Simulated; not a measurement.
# CH2 on Al(111), bridge start, 2x2 cell: photoemission fingerprints, part 2 of 5

Wanted: core-level shifts and unfolded surface bands for CH2 on Al(111), bridge start, 2x2 cell.

DFT, PBE, plane-wave PAW, default files, scalar-relativistic.

So far, work function, upper face (eV): step 2 (the clean face) 4.02.

## Step 3: Relaxing the atoms

System of this step: Al16H2C. The cell holds 19 atoms: 2 H, 1 C and 16 Al. Its edges and angles: a = 5.713 Å, b = 5.713 Å, c = 24.067 Å, α = 90.0°, β = 90.0°, γ = 60.0°. It derives from Al. How the cell was made: adsorbate; added: CH2; site: bridge; coverage 0.25 monolayer; cell: 2x2; on one face. Regions: ad, 3 atoms (2 H and 1 C); L1, 4 atoms (4 Al); L2, 4 atoms (4 Al); L3, 4 atoms (4 Al); rest, 4 atoms (4 Al). Vacuum lies along c.

The cut or typed positions aren't at rest, and spectra shift with geometry, so the relaxation comes first. 8 atoms are held to stand for the bulk. A dipole correction cancels the field between unlike faces.

The input, input.yaml:

```yaml
crystal:
  lattice:
    - [5.713422792, 0.0, 0.0]
    - [2.856711396, 4.9479692804, 0.0]
    - [0.0, 0.0, 24.0674852626]
  atoms:
    - { symbol: H, position: [0.407593934, 0.0, 0.68837625] }
    - { symbol: H, position: [0.09532263, 0.0, 0.68837625] }
    - { symbol: C, position: [0.253009836, 0.0, 0.662615354] }
    - { symbol: Al, position: [0.0, 0.0, 0.602368096] }
    - { symbol: Al, position: [0.5, 0.0, 0.602368096] }
    - { symbol: Al, position: [0.0, 0.5, 0.602368096] }
    - { symbol: Al, position: [0.5, 0.5, 0.602368096] }
    - { symbol: Al, position: [0.833333333, 0.333333333, 0.505453314] }
    - { symbol: Al, position: [0.333333333, 0.333333333, 0.505453314] }
    - { symbol: Al, position: [0.833333333, 0.833333333, 0.505453314] }
    - { symbol: Al, position: [0.333333333, 0.833333333, 0.505453314] }
    - { symbol: Al, position: [0.166666667, 0.166666667, 0.408538532] }
    - { symbol: Al, position: [0.666666667, 0.166666667, 0.408538532] }
    - { symbol: Al, position: [0.166666667, 0.666666667, 0.408538532] }
    - { symbol: Al, position: [0.666666667, 0.666666667, 0.408538532] }
    - { symbol: Al, position: [0.0, 0.0, 0.31162375] }
    - { symbol: Al, position: [0.5, 0.0, 0.31162375] }
    - { symbol: Al, position: [0.0, 0.5, 0.31162375] }
    - { symbol: Al, position: [0.5, 0.5, 0.31162375] }
kpoints:
  mp_grid: { grid: [6, 6, 1] }
scf:
  occupations: { method: fermi_dirac, width: 0.05 }
  n_extra_bands: 15
hamiltonian:
  xc: pbe
  pseudopotentials: { kind: paw }
output:
  forces: true
  write_potential: true
  volumetric_format: []
efield:
  axis: 3
  dipole_correction: true
relax:
  f_tol: 0.03
  max_steps: 45
  constraints: [{ sites: [11, 12, 13, 14, 15, 16, 17, 18] }]
```

Command:

```
dft run input.yaml --threads 4 --pin off --max-ram 12288MiB --backend cpu --events-out ev --progress --plain --runs-dir out
```

Numbers of over 12 decimals in the logs are rounded to 6 here.

What it wrote:

```text
[...]
Crystal: 19 atoms, lattice volume = 680.384 Å³
Basis set: ecut = 420 eV, 13425 PW (Γ), exchange–correlation on 80×80×324 points (8 copies of the dense FFT grid, shifted against one another)
Bands: 42, of which v1, the nominal top of the filled ones, is band 27 counted from 1 (26 counted from 0)
Symmetry: 1 space group operations
[...]
k-points: 20 of 36 (time reversal used)
[...]
SCF iter   1: F=—  HF=-8878.507626 eV  |F-HF|=—  |Δ(HF+E_count)|=         —  Δρ=2.44e-3  dr2=7.51e-1  ethr=1.77e-3  p=0.014 e·Å  D=3.67e-3 V/Å  ΔV_dip=-0.09 eV  dr2_dipole=2.39e-1  V_vac-E_F(+/−)=3.82/3.91 eV  ⟨swp⟩=10.7  Hψ=5493  notcnv=0  defer=13
[...]
SCF iter   6: F=-8878.464130 eV  HF=-8878.464130 eV  |F-HF|=1.96e-7  |Δ(HF+E_count)|=   3.79e-6  Δρ=6.80e-6  dr2=1.19e-6  ethr=2.79e-8  p=0.089 e·Å  D=2.36e-2 V/Å  ΔV_dip=-0.57 eV  dr2_dipole=2.57e-7  V_vac-E_F(+/−)=3.44/4.01 eV  ⟨swp⟩=10.7  Hψ=7246  notcnv=0
SCF 1 converged in 6 iterations: F = -8878.464130 eV  dr2 = 1.19e-6
[...]
relax step   1: F+E_penalty+E_count = -8878.46412969 eV  Δ(F+E_penalty+E_count) = +0.000e0 eV  max|allowed force component| = 9.836e-1 eV/Å  Δτ_max = 0.0000 Å  (6 SCF iters, dr2 threshold 2.25e-5 eV, accepted)
[...]
SCF iter   5: F=-8878.577154 eV  HF=-8878.577171 eV  |F-HF|=1.63e-5  |Δ(HF+E_count)|=   5.77e-6  Δρ=2.97e-5  dr2=2.20e-5  ethr=1.12e-7  p=0.086 e·Å  D=2.30e-2 V/Å  ΔV_dip=-0.55 eV  dr2_dipole=3.65e-6  V_vac-E_F(+/−)=3.45/4.00 eV  ⟨swp⟩=12.2  Hψ=7878  notcnv=0
SCF 2 converged in 5 iterations: F = -8878.577154 eV  dr2 = 2.20e-5
[...]
relax step   2: F+E_penalty+E_count = -8878.57715420 eV  Δ(F+E_penalty+E_count) = -1.130e-1 eV  max|allowed force component| = 4.140e-1 eV/Å  Δτ_max = 0.1950 Å  (5 SCF iters, dr2 threshold 6.05e-5 eV, accepted)
[...]
SCF iter   6: F=-8878.734796 eV  HF=-8878.734796 eV  |F-HF|=8.48e-8  |Δ(HF+E_count)|=   5.75e-6  Δρ=8.05e-6  dr2=9.81e-7  ethr=1.98e-8  p=0.086 e·Å  D=2.29e-2 V/Å  ΔV_dip=-0.55 eV  dr2_dipole=1.14e-7  V_vac-E_F(+/−)=3.45/4.00 eV  ⟨swp⟩=12.2  Hψ=6438  notcnv=0
SCF 3 converged in 6 iterations: F = -8878.734796 eV  dr2 = 9.81e-7
[...]
relax step   3: F+E_penalty+E_count = -8878.73479587 eV  Δ(F+E_penalty+E_count) = -1.576e-1 eV  max|allowed force component| = 9.968e-1 eV/Å  Δτ_max = 0.1944 Å  (6 SCF iters, dr2 threshold 1.07e-5 eV, accepted)
[...]
relax step   4: F+E_penalty+E_count = -8879.04913220 eV  Δ(F+E_penalty+E_count) = -3.143e-1 eV  max|allowed force component| = 1.345e0 eV/Å  Δτ_max = 0.1945 Å  (5 SCF iters, dr2 threshold 1.00e-4 eV, accepted)
[...]
relax step   5: F+E_penalty+E_count = -8879.39529845 eV  Δ(F+E_penalty+E_count) = -3.462e-1 eV  max|allowed force component| = 6.588e-1 eV/Å  Δτ_max = 0.1976 Å  (5 SCF iters, dr2 threshold 1.00e-4 eV, accepted)
[...]
relax step   6: F+E_penalty+E_count = -8879.50521676 eV  Δ(F+E_penalty+E_count) = -1.099e-1 eV  max|allowed force component| = 8.925e-1 eV/Å  Δτ_max = 0.1942 Å  (5 SCF iters, dr2 threshold 1.00e-4 eV, accepted)
[...]
relax step   7: F+E_penalty+E_count = -8879.58038153 eV  Δ(F+E_penalty+E_count) = -7.516e-2 eV  max|allowed force component| = 1.013e-1 eV/Å  Δτ_max = 0.1949 Å  (5 SCF iters, dr2 threshold 1.00e-4 eV, accepted)
[...]
relax step   8: F+E_penalty+E_count = -8879.56210252 eV  Δ(F+E_penalty+E_count) = +1.828e-2 eV  max|allowed force component| = 2.758e-1 eV/Å  Δτ_max = 0.1686 Å  (7 SCF iters, rejected (line search))
[...]
relax step   9: F+E_penalty+E_count = -8879.58710080 eV  Δ(F+E_penalty+E_count) = -6.719e-3 eV  max|allowed force component| = 5.490e-2 eV/Å  Δτ_max = 0.0821 Å  (7 SCF iters, accepted)
SCF iter   1: F=—  HF=-8879.588779 eV  |F-HF|=—  |Δ(HF+E_count)|=         —  Δρ=9.53e-4  dr2=4.74e-3  ethr=5.94e-5  p=0.098 e·Å  D=2.60e-2 V/Å  ΔV_dip=-0.63 eV  dr2_dipole=6.97e-6  V_vac-E_F(+/−)=3.38/4.01 eV  ⟨swp⟩=2.0  Hψ=1932  notcnv=0  defer=68
[...]
SCF iter   6: F=-8879.587530 eV  HF=-8879.587530 eV  |F-HF|=1.65e-8  |Δ(HF+E_count)|=   1.34e-7  Δρ=7.79e-7  dr2=5.36e-9  ethr=1.85e-10  p=0.098 e·Å  D=2.59e-2 V/Å  ΔV_dip=-0.62 eV  dr2_dipole=1.32e-10  V_vac-E_F(+/−)=3.38/4.01 eV  ⟨swp⟩=10.8  Hψ=5862  notcnv=0
SCF 10 converged in 6 iterations: F = -8879.587530 eV  dr2 = 5.36e-9
relax step  10: F+E_penalty+E_count = -8879.58752982 eV  Δ(F+E_penalty+E_count) = -4.290e-4 eV  max|allowed force component| = 8.619e-3 eV/Å  Δτ_max = 0.0222 Å  (6 SCF iters, accepted)
NSCF: frozen V_eff on 20 k-points
[...]
SCF converged after 6 iterations
Free energy (F): -8879.587530 eV
[...]
Internal energy: -8879.531764 eV  (E = F + TS)
E sigma→0 (E₀):  -8879.559647 eV
Entropy (-TS):   -0.055766 eV (-2.935 meV/atom)
Fermi energy:    1.077170 eV
Dipole field:    D = 0.025948 V/Å  (p = 0.097564 e·Å, saw-weighted, corrected)
Work function:   Φ+ = 3.3834 eV   Φ− = 4.0078 eV
[...]
--- Forces (eV/Å), atoms counted from 1 ---
  atom   1  H     -0.00591735    -0.00085678    -0.00096373
  atom   2  H      0.00661357    -0.00130423    -0.00087834
  atom   3  C     -0.00168876     0.00767197     0.00861931
  atom   4  Al    -0.00098415     0.00072536    -0.00004313
  atom   5  Al     0.00074081     0.00006191     0.00055264
  atom   6  Al    -0.00013369    -0.00496612     0.00317995
  atom   7  Al     0.00130685     0.00031103    -0.00316645
  atom   8  Al    -0.00231327     0.00222074    -0.00378760
  atom   9  Al     0.00269992     0.00257094    -0.00339534
  atom  10  Al     0.00026061     0.00049562    -0.00527058
  atom  11  Al    -0.00011955    -0.00213120    -0.00201263
  atom  12  Al    -0.00034754     0.01741590     0.08785845
  atom  13  Al    -0.00003299     0.09377043    -0.01276439
  atom  14  Al     0.04888876    -0.06268731    -0.01262373
  atom  15  Al    -0.04907288    -0.06270243    -0.01261176
  atom  16  Al    -0.07726107    -0.01756290    -0.00611523
  atom  17  Al     0.07739014    -0.01778690    -0.00596123
  atom  18  Al    -0.00010579     0.07652210     0.01313587
  atom  19  Al     0.00007721    -0.03170904    -0.04373704
  max |Σ_I F_I| component: 5.91e-5 eV/Å
--- Band table (eV; the first three rows and the last of 20) ---
  k-point 0: bands = [... 23 lower, -1.0817, -0.7710, -0.3065, 0.1535, 0.7312, 0.9907, 1.0295, 1.1420, ... 11 higher]
  k-point 1: bands = [... 23 lower, -0.6627, -0.1575, -0.0064, 0.3936, 0.7209, 0.8651, 1.0597, 1.4088, ... 11 higher]
  k-point 2: bands = [... 23 lower, 0.2198, 0.2247, 0.7028, 1.2217, 1.3664, 1.3753, 1.6294, 2.0537, ... 11 higher]
  k-point 19: bands = [... 23 lower, 0.4152, 0.5509, 0.9855, 1.3236, 1.6077, 1.6612, 1.7569, 1.9223, ... 11 higher]
--- Relaxed structure (10 steps of the walk, 9 accepted, 0 SCFs on fresh bases) ---
  F+E_penalty+E_count = -8879.58752982 eV   max|allowed force component| = 8.619e-3 eV/Å
  atoms:
    - { symbol: H, position: [0.307660, 0.188479, 0.683804] }
    - { symbol: H, position: [0.00430601, 0.187956, 0.683748] }
    - { symbol: C, position: [0.146607, 0.207120, 0.655247] }
    - { symbol: Al, position: [0.00852039, -0.00371906, 0.601015] }
    - { symbol: Al, position: [0.495113, -0.00371918, 0.601028] }
    - { symbol: Al, position: [-0.017596, 0.535061, 0.605554] }
    - { symbol: Al, position: [0.501939, 0.496013, 0.594636] }
    - { symbol: Al, position: [0.839984, 0.329867, 0.505272] }
    - { symbol: Al, position: [0.330120, 0.329851, 0.505272] }
    - { symbol: Al, position: [0.834173, 0.831620, 0.501647] }
    - { symbol: Al, position: [0.332175, 0.835645, 0.503721] }
    - { symbol: Al, position: [0.166666667, 0.166666667, 0.408538532] }
    - { symbol: Al, position: [0.666667, 0.166666667, 0.408538532] }
    - { symbol: Al, position: [0.166667, 0.666666667, 0.408538532] }
    - { symbol: Al, position: [0.666667, 0.666666667, 0.408538532] }
    - { symbol: Al, position: [0.0, 0.0, 0.311624] }
    - { symbol: Al, position: [0.500000, 0.0, 0.311624] }
    - { symbol: Al, position: [0.0, 0.500000, 0.311624] }
    - { symbol: Al, position: [0.5, 0.500000, 0.311624] }
```

Wall time 1.8 min (4 threads of Arm Neoverse V2, shared host); peak memory 1.2 GiB.

Relaxation path:

```csv
step,energy less that of the first step (eV),largest force component (eV/Å)
1,0.0000,0.9836
2,-0.1130,0.4140
3,-0.2707,0.9968
4,-0.5850,1.3451
5,-0.9312,0.6588
6,-1.0411,0.8925
7,-1.1163,0.1013
8,-1.0980,0.2758
9,-1.1230,0.0549
10,-1.1234,0.0086
```

Relaxation step 8 was tried and not accepted.

The atoms that moved most (Å):

```csv
atom,dx,dy,dz,length
C3,-0.016,1.025,-0.177,1.040
H1,-0.033,0.933,-0.110,0.940
H2,0.017,0.930,-0.111,0.937
Al6,0.000,0.173,0.077,0.190
Al7,0.000,-0.020,-0.186,0.187
Al10,0.000,-0.008,-0.092,0.092
Al5,-0.039,-0.018,-0.032,0.054
Al4,0.038,-0.018,-0.033,0.053
```

Numbers from this step:

- free energy: -8879.5875 eV
- energy at zero smearing: -8879.5596 eV
- smearing term TS: 0.05577 eV
- Fermi energy: 1.077 eV
- symmetry operations: 1
- work function, upper face: 3.383 eV
- work function, lower face: 4.008 eV

The relaxation ends 59 meV an atom lower, with a largest force component of 0.0086 eV/Å on the free atoms. For the work function, upper face, step 2 gave 4.02 eV; this run, with 19 atoms, gives 3.38 eV (-16 %).

## Step 4: Layer-resolved bands, DOS and potential

This is the main run. States are solved along the surface zone's path and weighed by where they lie along the normal, since photoemission sees the top layers. The cell holds 4 small cells, so the bands are unfolded.

The input, input.yaml:

```yaml
crystal:
  lattice:
    - [5.713422792, 0.0, 0.0]
    - [2.856711396, 4.9479692804, 0.0]
    - [0.0, 0.0, 24.0674852626]
  atoms:
    - { symbol: H, position: [0.3076599694, 0.188478517, 0.6838035855] }
    - { symbol: H, position: [0.0043060122, 0.187955528, 0.6837481319] }
    - { symbol: C, position: [0.1466073321, 0.2071198937, 0.655246844] }
    - { symbol: Al, position: [0.0085203928, -0.0037190634, 0.6010151057] }
    - { symbol: Al, position: [0.4951133652, -0.0037191838, 0.6010280866] }
    - { symbol: Al, position: [-0.0175964628, 0.5350612717, 0.6055535471] }
    - { symbol: Al, position: [0.5019389075, 0.4960129039, 0.5946360686] }
    - { symbol: Al, position: [0.8399837102, 0.3298665491, 0.5052724467] }
    - { symbol: Al, position: [0.3301204477, 0.3298509576, 0.5052719498] }
    - { symbol: Al, position: [0.8341731878, 0.8316202096, 0.5016470705] }
    - { symbol: Al, position: [0.3321746381, 0.8356451536, 0.5037212299] }
    - { symbol: Al, position: [0.166666667, 0.166666667, 0.408538532] }
    - { symbol: Al, position: [0.666666667, 0.166666667, 0.408538532] }
    - { symbol: Al, position: [0.166666667, 0.666666667, 0.408538532] }
    - { symbol: Al, position: [0.666666667, 0.666666667, 0.408538532] }
    - { symbol: Al, position: [0.0, 0.0, 0.31162375] }
    - { symbol: Al, position: [0.5, 0.0, 0.31162375] }
    - { symbol: Al, position: [0.0, 0.5, 0.31162375] }
    - { symbol: Al, position: [0.5, 0.5, 0.31162375] }
kpoints:
  mp_grid: { grid: [12, 12, 1] }
scf:
  occupations: { method: fermi_dirac, width: 0.05 }
  n_extra_bands: 19
hamiltonian:
  xc: pbe
  pseudopotentials: { kind: paw }
output:
  forces: true
  write_potential: true
  volumetric_format: []
  efg: { contact_densities: true }
  dos:
    projected:
      site_lists:
        adsorbate: [0, 1, 2]
        layer_1: [3, 4, 5, 6]
        layer_2: [7, 8, 9, 10]
        layer_3: [11, 12, 13, 14]
        other_layers: [15, 16, 17, 18]
    de: 0.05
    e_range: [-30, 12]
    method: { smearing: { sigma: 0.15, scheme: gaussian } }
  eigenstates:
    kpoints:
      - [0.33333333, -0.33333333, 0.0]
      - [0.25, -0.375, 0.0]
      - [0.16666667, -0.41666667, 0.0]
      - [0.08333333, -0.45833333, 0.0]
      - [0.0, 0.5, 0.0]
      - [-0.08333333, 0.45833333, 0.0]
      # [... 29 more points ...]
      - [0.25, 0.5, 0.0]
      - [0.29166667, -0.41666667, 0.0]
    e_range: [-8.0, 4.0]
    unfold:
      supercell_matrix: [[2, 0, 0], [0, 2, 0], [0, 0, 1]]
      layers:
        axis: 3
        edges: [0.145424, 0.432333, 0.432433, 0.562137, 0.562237, 0.850002]
efield:
  axis: 3
  dipole_correction: true
```

What it wrote:

```text
[...]
Crystal: 19 atoms, lattice volume = 680.384 Å³
Basis set: ecut = 420 eV, 13425 PW (Γ), exchange–correlation on 80×80×324 points (8 copies of the dense FFT grid, shifted against one another)
Bands: 46, of which v1, the nominal top of the filled ones, is band 27 counted from 1 (26 counted from 0)
Symmetry: 1 space group operations
[...]
k-points: 74 of 144 (time reversal used)
[...]
SCF iter   1: F=—  HF=-8879.591748 eV  |F-HF|=—  |Δ(HF+E_count)|=         —  Δρ=1.57e-3  dr2=8.74e-2  ethr=1.77e-3  p=0.039 e·Å  D=1.04e-2 V/Å  ΔV_dip=-0.25 eV  dr2_dipole=2.13e-2  V_vac-E_F(+/−)=3.68/3.93 eV  ⟨swp⟩=10.0  Hψ=22332  notcnv=0  defer=276
[...]
SCF iter   7: F=-8879.589705 eV  HF=-8879.589705 eV  |F-HF|=1.45e-8  |Δ(HF+E_count)|=   1.32e-7  Δρ=9.23e-7  dr2=1.99e-8  ethr=1.85e-10  p=0.097 e·Å  D=2.57e-2 V/Å  ΔV_dip=-0.62 eV  dr2_dipole=8.75e-10  V_vac-E_F(+/−)=3.41/4.03 eV  ⟨swp⟩=35.3  Hψ=35657  notcnv=0
SCF 1 converged in 7 iterations: F = -8879.589705 eV  dr2 = 1.99e-8
[...]
efield: sawtooth ramp at fractional position 0.9477 (kept from the solve that this one continues, or follows in the run), width 0.1000; the density the first Hamiltonian is built on has a dipole p = 0.097 e·Å; the dipole correction subtracts the counter field D = 2.57e-2 V/Å, which shifts the + side's vacuum level by -0.62 eV against the − side's; the planar-averaged density in the ramp window peaks in size at 3.6e-6 e/Å³
[...]
SCF converged after 7 iterations
Free energy (F): -8879.589705 eV
[...]
Internal energy: -8879.533757 eV  (E = F + TS)
E sigma→0 (E₀):  -8879.561731 eV
Entropy (-TS):   -0.055948 eV (-2.945 meV/atom)
Fermi energy:    1.063844 eV
Dipole field:    D = 0.025740 V/Å  (p = 0.096783 e·Å, saw-weighted, corrected)
Work function:   Φ+ = 3.4123 eV   Φ− = 4.0318 eV
[...]
--- Forces (eV/Å), atoms counted from 1 ---
  atom   1  H     -0.00720773    -0.00002621    -0.00171214
  atom   2  H      0.00786640    -0.00042765    -0.00163011
  atom   3  C     -0.00168389     0.00566537     0.00870204
  atom   4  Al    -0.00612765    -0.02299382     0.03495424
  atom   5  Al     0.00588846    -0.02368840     0.03561986
  atom   6  Al    -0.00015490     0.02123164     0.04641579
  atom   7  Al     0.00135404     0.02422199     0.03128300
  atom   8  Al    -0.01767755     0.01324848    -0.01000158
  atom   9  Al     0.01804471     0.01361404    -0.00969997
  atom  10  Al     0.00029575    -0.00010801     0.01217048
  atom  11  Al    -0.00013722    -0.02175246     0.02079523
  atom  12  Al    -0.00029194     0.01745386     0.07103097
  atom  13  Al    -0.00006384     0.08866658     0.00957955
  atom  14  Al     0.02950417    -0.05835959    -0.00113141
  atom  15  Al    -0.02968047    -0.05833973    -0.00111582
  atom  16  Al    -0.01343939    -0.00983340    -0.04953247
  atom  17  Al     0.01355988    -0.01001185    -0.04941147
  atom  18  Al    -0.00007824     0.02133612    -0.03985034
  atom  19  Al     0.00002984     0.00005161    -0.10652468
  max |Σ_I F_I| component: 5.88e-5 eV/Å
--- PAW observables at the nuclei: V_zz in 10²¹ V/m², potentials from the cell's mean, atoms counted from 1 ---
  atom   1  H  V_zz =    +2.681920   η = 0.0868   by run symmetry: allowed
            electrostatic potential = -34.444613 V   contact ρ = 3.088270 e/Å³
  atom   2  H  V_zz =    +2.680583   η = 0.0873   by run symmetry: allowed
            electrostatic potential = -34.443635 V   contact ρ = 3.088400 e/Å³
  atom   3  C  V_zz =    +1.180716   η = 0.7647   by run symmetry: allowed
            electrostatic potential = -407.781777 V   contact ρ = 867.335822 e/Å³
  atom   4  Al V_zz =    +1.189303   η = 0.3822   by run symmetry: allowed
            electrostatic potential = -1221.021841 V   contact ρ = 10086.554023 e/Å³
  atom   5  Al V_zz =    +1.190157   η = 0.3791   by run symmetry: allowed
            electrostatic potential = -1221.024655 V   contact ρ = 10086.540474 e/Å³
  atom   6  Al V_zz =    -4.157496   η = 0.3489   by run symmetry: allowed
            electrostatic potential = -1221.483852 V   contact ρ = 10085.407624 e/Å³
  atom   7  Al V_zz =    +1.419657   η = 0.0195   by run symmetry: allowed
            electrostatic potential = -1221.747255 V   contact ρ = 10087.623793 e/Å³
  atom   8  Al V_zz =    -0.809567   η = 0.3253   by run symmetry: allowed
            electrostatic potential = -1221.449069 V   contact ρ = 10086.255077 e/Å³
  atom   9  Al V_zz =    -0.810926   η = 0.3276   by run symmetry: allowed
            electrostatic potential = -1221.449037 V   contact ρ = 10086.254695 e/Å³
  atom  10  Al V_zz =    -0.491930   η = 0.2518   by run symmetry: allowed
            electrostatic potential = -1221.602933 V   contact ρ = 10087.428592 e/Å³
  atom  11  Al V_zz =    -0.751517   η = 0.0655   by run symmetry: allowed
            electrostatic potential = -1221.512344 V   contact ρ = 10086.143082 e/Å³
  atom  12  Al V_zz =    -0.279610   η = 0.1167   by run symmetry: allowed
            electrostatic potential = -1221.453546 V   contact ρ = 10086.989847 e/Å³
  atom  13  Al V_zz =    -0.601085   η = 0.1624   by run symmetry: allowed
            electrostatic potential = -1221.515811 V   contact ρ = 10086.876525 e/Å³
  atom  14  Al V_zz =    -0.486991   η = 0.1138   by run symmetry: allowed
            electrostatic potential = -1221.512660 V   contact ρ = 10086.890158 e/Å³
  atom  15  Al V_zz =    -0.486104   η = 0.1141   by run symmetry: allowed
            electrostatic potential = -1221.512675 V   contact ρ = 10086.890596 e/Å³
  atom  16  Al V_zz =    +1.360713   η = 0.0260   by run symmetry: allowed
            electrostatic potential = -1221.368800 V   contact ρ = 10088.739307 e/Å³
  atom  17  Al V_zz =    +1.361971   η = 0.0261   by run symmetry: allowed
            electrostatic potential = -1221.368706 V   contact ρ = 10088.739534 e/Å³
  atom  18  Al V_zz =    +1.474220   η = 0.0016   by run symmetry: allowed
            electrostatic potential = -1221.359509 V   contact ρ = 10088.747321 e/Å³
  atom  19  Al V_zz =    +1.426056   η = 0.0191   by run symmetry: allowed
            electrostatic potential = -1221.353199 V   contact ρ = 10088.699570 e/Å³
--- Band table (eV; the first three rows and the last of 74) ---
  k-point 0: bands = [... 23 lower, -1.1079, -0.7914, -0.3228, 0.1327, 0.7162, 0.9711, 1.0115, 1.1207, ... 15 higher]
  k-point 1: bands = [... 23 lower, -0.9334, -0.5752, -0.2575, 0.3244, 0.6025, 0.8092, 0.8616, 1.4652, ... 15 higher]
  k-point 2: bands = [... 23 lower, -0.6840, -0.1766, -0.0275, 0.3702, 0.7002, 0.8471, 1.0406, 1.3934, ... 15 higher]
  k-point 73: bands = [... 23 lower, 0.3862, 0.5244, 0.9596, 1.3052, 1.5824, 1.6374, 1.7338, 1.9075, ... 15 higher]
```

Elapsed: 1.9 min, on 4 threads; peak memory 2.3 GiB; 7.6 min of CPU time.

The column dr2 measures how far the density is from self-consistency, as an energy; F and HF (Harris–Foulkes) agree once it is small.

This step gave:

| Item | Value |
| --- | --- |
| free energy | -8879.5897 eV |
| energy at zero smearing | -8879.5617 eV |
| smearing term TS | 0.05595 eV |
| Fermi energy | 1.064 eV |
| share of occupied states in no projected shell | 0.0147 of the occupied states in the window |
| DOS at the Fermi level | 6.802 states/eV/cell |
| work function, upper face | 3.413 eV |
| work function, lower face | 4.032 eV |

[end of part 2 of 5]

[Logs are printed without paths, hosts, clocks, repeated set-up lines and the standing remarks that a program may print on its own settings, such as how far it seeks lower states.]

[Hosts, paths, dates, database ids (printed as entryN), source tags and the programs' standing remarks are cut or masked in the printed files.]

[Maps of the electrostatic potential energy from the program leave out the sawtooth potential of an applied field or a dipole correction, so their vacuum need not be flat; work functions include it.]
